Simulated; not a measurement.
# Sensitivity of the G0W0 gap of TeMoS (2H monolayer (Janus))

Aim: change settings of a G0W0 run on TeMoS (2H monolayer (Janus)) and see what moves.

Calculated with an electronic-structure code; G0W0 on PBE, plane waves, PAW.

## Step 1: Starting point

The cell holds 3 atoms: 1 Mo, 1 S and 1 Te. Cell: a = 3.367 Å, b = 3.367 Å, c = 30.000 Å, α = 90.0°, β = 90.0°, γ = 120.0°. Vacuum lies along c.

The structure was relaxed with PBE. The runs that relaxed it are not among those shown. Spin-orbit coupling is left out unless a step names it. The default PAW set here is soft_2. Its files were made with PBE. The Coulomb interaction is cut off across the vacuum.

## Step 2: The base run: 9×9×1 mesh, 358 empty bands, screening to 66 eV

Now the one-shot GW correction: screening in the RPA, then the self-energy of the levels asked for.

input.yaml

```yaml
crystal:
  lattice:
    - [3.3671754282, 0.0, 0.0]
    - [-1.6835877141, 2.9160594598, 0.0]
    - [0.0, 0.0, 30.0]
  atoms:
    - { symbol: Mo, position: [0.3333333333, 0.6666666667, 0.5072013274] }
    - { symbol: S, position: [0.6666666667, 0.3333333333, 0.5562519844] }
    - { symbol: Te, position: [0.6666666667, 0.3333333333, 0.4437480156] }
  periodic: [true, true, false]
kpoints:
  mp_grid: { grid: [9, 9, 1] }
hamiltonian:
  xc: pbe
scf:
  occupations: { method: fixed }
gw:
  n_empty_bands: 358
  ecut_chi: 66.0
  qp_bands: [v2, c2]
  qp_kpoints: band_edges
  screening: { model: contour_deformation }
```

The run is started by

```
$ dft run input.yaml --threads 3 --pin off --max-ram 92160MiB --backend cuda --events-out ev --progress --plain --runs-dir out --devices 1 --max-vram 13GiB
```

Numbers of over 12 decimals in the logs are rounded to 6 here.

Log:

```text
GPUs: using 1 of 1 available (devices: 1).
Engine: dft, x86_64-unknown-linux-gnu
Pseudopotentials: kind: paw
Pseudopotential: Mo, paw, valence charge 14, recommended cutoff 420 eV (normal), Mo.paw
Pseudopotential: S, paw, valence charge 6, recommended cutoff 420 eV (normal), S.paw
Pseudopotential: Te, paw, valence charge 16, recommended cutoff 420 eV (normal), Te.paw
Functional definition: PBE
  parameter kappa = 0.804
  parameter beta = 0.066725
  exchange = pbe_x(kappa = kappa, mu = beta*pi^2/3)
  correlation = pbe_c(beta = beta)
device memory: the entry about to start is reckoned to put 1.5 GiB on a device that reports 48.1 GiB free (of which the cap on the GPU budget leaves the run 13.0 GiB)
GPU FFT provider: cuFFT
GPU libraries: cuBLAS 13.8.2, cuFFT 12.4.0, cuSOLVER 12.3.4
Crystal: 3 atoms, lattice volume = 294.567 Å³
Basis set: ecut = 420 eV, 5825 PW (Γ)
Bands: 22, of which v1, the nominal top of the filled ones, is band 18 counted from 1 (17 counted from 0)
Symmetry: 6 space group operations
Space group: P3m1 (ITA 156), of the structure as read, at distance tolerance 6.7e-5 Å
k-points: 12 of 81 (time reversal used)
Non-local potential: Mo, projectors of the file, l = 0: 3, l = 1: 2, l = 2: 2, l = 3: 1
Non-local potential: S, projectors of the file, l = 0: 2, l = 1: 2, l = 2: 2
Non-local potential: Te, projectors of the file, l = 0: 2, l = 1: 2, l = 2: 2, l = 3: 2
PAW form: soft (Blöchl's): semilocal exchange-correlation on the pseudo side does not see the compensation charge
PAW one-centre angular grid: Mo, 590 points (default); XC on 64 Gauss nodes
PAW one-centre angular grid: S, 110 points (default); XC on 64 Gauss nodes
PAW one-centre angular grid: Te, 590 points (default); XC on 64 Gauss nodes
Initial density: superposition of atomic densities (neutral atoms: chi_scale 0, normalization atom), corrected by the library's trained network
Initial wavefunctions: pseudopotential atomic-orbital guess
GPU buffer pool allocated for 124416 grid points (all kernels)
GPU transforms: local potential and band sums: pruned to the plane-wave sphere, on 24×24×216
Functional: x = pbe(κ = 0.804, μ = 0.219515), c = pbe(β = 0.066725)
SCF iter   1: F=—  HF=-12839.564201 eV  |F-HF|=—  |Δ(HF+E_count)|=         —  Δρ=2.61e-3  dr2=2.49e-2  ethr=1.77e-3  ⟨swp⟩=7.8  Hψ=1588  notcnv=0  defer=22
preconditioner: auto → Resta (q_TF=auto, 1.922 Å⁻¹)  ε∞=2.6  [insulator: Δε(μ)=0.997 eV  Ē_g=7.283 eV  n_scr=18 (ndim 8)  ℏωp=9.2 eV  f_vac=0.755  ε∞_Penn≈2.6  vacuum switching on, ρ_ref=3.8e-3 e/Å³]
SCF iter   2: F=—  HF=-12839.570977 eV  |F-HF|=—  |Δ(HF+E_count)|=   6.78e-3  Δρ=1.67e-3  dr2=5.05e-2  ethr=6.92e-5  ⟨swp⟩=4.8  Hψ=636  notcnv=0  defer=24
[...]
device memory: the entry about to start is reckoned to put 0.7 GiB on a device that reports 40.9 GiB free (of which the cap on the GPU budget leaves the run 13.0 GiB)
NSCF: frozen V_eff on 1 k-points
SCF converged after 8 iterations
Free energy (F): -12839.569669 eV
Harris-Foulkes:  -12839.569669 eV  (|F-HF|=1.23e-7)
Internal energy: -12839.569669 eV  (E = F + TS)
E sigma→0 (E₀):  -12839.569669 eV
Fermi energy:    -5.111314 eV
--- Per-component energies (eV) ---
  E_band       = -974.191991
  E_kinetic    = 728.692710
  E_local      = -73001.198342  (includes V_loc(G=0)·N_el)
  E_nonlocal   = -138.677375
  E_hartree    = 36193.435620
  E_xc         = -404.999110
  E_vxc        = -420.760792  (∫ρ·V_xc dr)
  E_paw        = -8464.141185  (= ΣΔE_a)
  E_vpaw       = -529.113977  (= ΣTr[D̂ρ^β])
  E_aug_tail   = -0.000132  (compensation charges beyond the density's cutoff)
  E_ewald      = 32247.318145
  E_smearing   = -0.000000  (= −TS)
  E_closure    = -0.000000  (closes the sum)
  Σ components = -12839.569669   (vs F -12839.569669, Δ=0.00e0)
--- Band table (eV; the first three rows and the last of 12) ---
  k-point 0: bands = [... 14 lower, -7.6491, -6.1736, -6.1736, -5.1113, -2.6678, -2.6678, -1.6367, -1.6367]
  k-point 1: bands = [... 14 lower, -7.5304, -6.4123, -6.3082, -5.1920, -2.8782, -2.6034, -2.5693, -1.8294]
  k-point 2: bands = [... 14 lower, -7.8139, -6.8858, -6.3873, -5.6419, -3.6996, -2.9349, -2.6831, -1.7608]
  k-point 11: bands = [... 14 lower, -8.6004, -8.2789, -7.2280, -5.5134, -4.1117, -3.0355, -2.3800, -1.0896]
--- G₀W₀: contour deformation, 7 samples at zero and on the imaginary axis and 2 off it, 81 q-points, 358 empty bands' worth ---
  eigenvalues of the whole cell's RPA ε∞ on this k-mesh (on a slab, of 1 + 4πα/V) = 1.1834, 4.8175, 4.8175; static W/v taken at q = 0 is 0.421291
  bands read: the sum over 376 bands ends inside a degenerate multiplet in 1 slot, whose members it reads at an even weight; the widest, k=0: bands 376 to 377 (counted from 1) at 1/2 each
  gw.qp_kpoints: band_edges: 12 of 12 stored k-points solved, in 1 pass; an edge of the gap read off the rows below is read off those points alone
    ik  band        ε_KS         Σx   Σc(E_QP)       V_xc       Z   E_QP_lin       E_QP  E_QP is
     0    17     -6.1736   -19.8359     1.0234   -18.9412  0.6992    -6.0456    -6.0449  root
     0    18     -5.1113   -17.9997     0.8379   -17.1633  0.7007    -5.1097    -5.1097  root
     0    19     -2.6678   -13.8011    -3.8876   -18.3472  0.6913    -1.9885    -2.0092  root
     0    20     -2.6678   -13.8011    -3.8876   -18.3472  0.6913    -1.9885    -2.0092  root
     1    17     -6.3082   -19.6391     1.1085   -18.6317  0.6973    -6.2076    -6.2072  root
     1    18     -5.1920   -18.3125     0.9568   -17.3648  0.7002    -5.1829    -5.1829  root
     1    19     -2.8782   -13.4195    -3.8415   -17.8996  0.7008    -2.2213    -2.2397  root
     1    20     -2.6034   -14.0078    -3.9577   -18.6158  0.6837    -1.9309    -1.9531  root
[...]
11    17     -7.2280   -18.9188     2.3006   -16.4612  0.6887    -7.3858    -7.3849  root
    11    18     -5.5134   -18.3133     0.3486   -18.0757  0.7026    -5.4028    -5.4025  root
    11    19     -4.1117   -15.7072    -3.5465   -19.9677  0.6948    -3.3781    -3.3976  root
    11    20     -3.0355   -13.3605    -3.9165   -17.9333  0.7038    -2.3575    -2.3792  root
```

It took 71 s on 1 × NVIDIA H100 80GB HBM3 (shared by 6 runs) with 3 threads of AMD EPYC 7R13 (Zen 3), shared host; peak memory 1.9 GiB; 1.9 min of CPU time.

In the SCF lines HF is the Harris–Foulkes energy and dr2 the Hartree energy of the density residual, in eV; the loop may stop once dr2 is under the threshold and the program's other checks hold. Hψ counts applications of the Hamiltonian.

Numbers from this step:

| Quantity | Value |
| --- | --- |
| bands summed | 376 |
| plane waves in the screening matrix | 351 |
| q-points in the mesh | 81 |
| G0W0 gap on the mesh | 1.712 eV |
| k of the valence top | 0, 0, 0 |
| k of the conduction bottom | 0.3333, 0.3333, 0 |
| starting gap on the mesh | 0.9997 eV |
| Z at the valence top | 0.7007 |
| Z at the conduction bottom | 0.6948 |
| least direct G0W0 gap on the computed points | 2.005 eV |

The gap on the mesh goes from 1.00 eV to 1.71 eV, a correction of +0.71 eV. Between the two edge states, bare exchange in place of the xc potential would open the gap by 5.10 eV, and correlation takes back 4.38 eV.

## Step 3: Variant: frequency model

Edit input.yaml of step 2 so:

```diff
@@ -21,2 +21,2 @@
   qp_kpoints: band_edges
-  screening: { model: contour_deformation }
+  screening: { model: godby_needs }
```

Log:

```text
GPUs: using 1 of 1 available (devices: 1).
[...]
GPU FFT provider: cuFFT
GPU libraries: cuBLAS 13.8.2, cuFFT 12.4.0, cuSOLVER 12.3.4
Crystal: 3 atoms, lattice volume = 294.567 Å³
Basis set: ecut = 420 eV, 5825 PW (Γ)
Bands: 22, of which v1, the nominal top of the filled ones, is band 18 counted from 1 (17 counted from 0)
[... 1 set-up line as in the run before ...]
[...]
k-points: 12 of 81 (time reversal used)
[...]
GPU buffer pool allocated for 124416 grid points (all kernels)
[...]
SCF iter   1: F=—  HF=-12839.564201 eV  |F-HF|=—  |Δ(HF+E_count)|=         —  Δρ=2.61e-3  dr2=2.49e-2  ethr=1.77e-3  ⟨swp⟩=7.8  Hψ=1588  notcnv=0  defer=22
[...]
SCF iter   8: F=-12839.569669 eV  HF=-12839.569669 eV  |F-HF|=1.23e-7  |Δ(HF+E_count)|=   7.88e-7  Δρ=3.50e-6  dr2=4.74e-8  ethr=2.78e-10  ⟨swp⟩=10.9  Hψ=1808  notcnv=0
SCF 1 converged in 8 iterations: F = -12839.569669 eV  dr2 = 4.74e-8
[...]
NSCF: frozen V_eff on 12 k-points, pencils in batches of 32, up to order 88
[...]
NSCF: frozen V_eff on 12 k-points
G₀W₀ screening: q 1/12
[... further progress lines ...]
[...]
SCF converged after 8 iterations
Free energy (F): -12839.569669 eV
[...]
Internal energy: -12839.569669 eV  (E = F + TS)
E sigma→0 (E₀):  -12839.569669 eV
Fermi energy:    -5.111314 eV
[...]
--- Band table (eV; the first three rows and the last of 12) ---
  k-point 0: bands = [... 14 lower, -7.6491, -6.1736, -6.1736, -5.1113, -2.6678, -2.6678, -1.6367, -1.6367]
  k-point 1: bands = [... 14 lower, -7.5304, -6.4123, -6.3082, -5.1920, -2.8782, -2.6034, -2.5693, -1.8294]
  k-point 2: bands = [... 14 lower, -7.8139, -6.8858, -6.3873, -5.6419, -3.6996, -2.9349, -2.6831, -1.7608]
  k-point 11: bands = [... 14 lower, -8.6004, -8.2789, -7.2280, -5.5134, -4.1117, -3.0355, -2.3800, -1.0896]
--- G₀W₀: ω_p = 32.5598 eV, 81 q-points, 358 empty bands' worth ---
[...]
GN-PPA: 5138826/10420779 pairs with Re ω̃² < 0 across q-mesh
[...]
0    17     -6.1736   -19.8359     0.9774   -18.9412  0.7701    -6.0909    -6.0909  root
     0    18     -5.1113   -17.9997     0.8004   -17.1633  0.7698    -5.1472    -5.1472  root
     0    19     -2.6678   -13.8011    -3.7762   -18.3472  0.7673    -1.8941    -1.8978  root
     0    20     -2.6678   -13.8011    -3.7762   -18.3472  0.7673    -1.8941    -1.8978  root
     1    17     -6.3082   -19.6391     1.0519   -18.6317  0.7705    -6.2638    -6.2638  root
     1    18     -5.1920   -18.3125     0.9224   -17.3648  0.7683    -5.2173    -5.2173  root
     1    19     -2.8782   -13.4195    -3.7514   -17.8996  0.7737    -2.1456    -2.1496  root
     1    20     -2.6034   -14.0078    -3.8245   -18.6158  0.7661    -1.8152    -1.8199  root
[...]
11    17     -7.2280   -18.9188     2.2107   -16.4612  0.7656    -7.4754    -7.4748  root
    11    18     -5.5134   -18.3133     0.2924   -18.0757  0.7705    -5.4586    -5.4586  root
    11    19     -4.1117   -15.7072    -3.4529   -19.9677  0.7674    -3.2995    -3.3040  root
    11    20     -3.0355   -13.3605    -3.8420   -17.9333  0.7749    -2.3001    -2.3047  root
```

Elapsed: 71 s, on 1 × NVIDIA H100 80GB HBM3 (shared by 6 runs) with 3 threads; peak memory 2.6 GiB.

The G0W0 gap on the mesh is 1.843 eV.

Against the base:

| setting | base | variant |
| --- | --- | --- |
| frequency model | contour deformation | plasmon pole |

| quantity | variant | base |
| --- | --- | --- |
| starting gap on the mesh | 1.000 | 1.000 |
| G0W0 gap on the mesh | 1.843 | 1.712 |
| least direct G0W0 gap on the computed points | 2.155 | 2.005 |
| Z at the valence top | 0.770 | 0.701 |
| Z at the conduction bottom | 0.767 | 0.695 |

## Step 4: Summary of results

| Item | Value |
| --- | --- |
| base | 1.71 eV, 71 s |
| frequency model | 1.84 eV, 71 s |

Frequency model: the gap moves by +0.13 eV. All runs here use a coarse mesh and modest cutoffs; they test settings and are not final values. The mesh in the plane is coarse for a sheet; gap and any exciton binding can still move on denser ones. The many-body steps are scalar-relativistic: spin-orbit coupling is not in them.

[Paths, hosts, dates, memory and timing lines, banners, echoed tables and standing remarks are left out of the program output.]

[Logs are printed without paths, hosts, clocks, repeated set-up lines and the standing remarks that a program may print on its own settings, such as how far it seeks lower states.]

[Runs of the session that timed out or met a known fault of the program may be left out.]

[Cells called generated may have been cut or substituted from an entry of the Crystallography Open Database or the Materials Project.]

[Hosts, paths, dates, database ids (printed as entryN), source tags and the programs' standing remarks are cut or masked in the printed files.]
